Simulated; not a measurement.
# Calculated records

```xyz
10
Lattice="2.980 0.000 0.000 -1.490 2.581 0.000 0.000 0.000 29.214" Properties=species:S:1:pos:R:3 subject="Ti2NO2 MXene bilayer (AA) in a perpendicular field" method="plane-wave DFT, PBE-D3(BJ), built-in PAW (and 3 further levels or steps)" program="unnamed code" settings_of_one_run="cutoff 420 eV, 18×18×1 k-mesh, smearing width 0.05 eV, 2 layers, stack Ti2NO2 MXene bilayer (AA), PAW set soft 2" cost="11 runs, 5.8 min in all on 4 threads of Intel Xeon Platinum 8488C (Sapphire Rapids), shared host (the runs of this entry)" notes="The program’s warnings: xc potential rough in thin density. There is no gap over 0.03 eV, with or without the field. The first relaxation ran with spin and lost its moment, and the later runs have none; other magnetic states were not tried. The MXene’s terminations sit over the metal atoms of its far layer; the site over carbon or nitrogen, which some compounds prefer, was not run." gap_without_field="none" work_function_upper_face="5.76 eV" equivalent_conductor_thickness_atoms_held="12.3 Å" equivalent_conductor_thickness_atoms_relaxed="12.6 Å"
O     0.000    1.721    9.000
Ti    1.490    0.860    9.949
N     0.000    0.000   11.209
Ti    0.000    1.721   12.470
O     1.490    0.860   13.408
O     0.000    1.721   15.806
Ti    1.490    0.860   16.744
N     0.000    0.000   18.006
Ti    0.000    1.721   19.266
O     1.490    0.860   20.214
```

[Logs are printed without paths, hosts, clocks, repeated set-up lines and the standing remarks that a program may print on its own settings, such as how far it seeks lower states.]

[Hosts, paths, dates, database ids (printed as entryN), source tags and the programs' standing remarks are cut or masked in the printed files.]

[Maps of the electrostatic potential energy from the program leave out the sawtooth potential of an applied field or a dipole correction, so their vacuum need not be flat; planar profiles and work functions include it.]
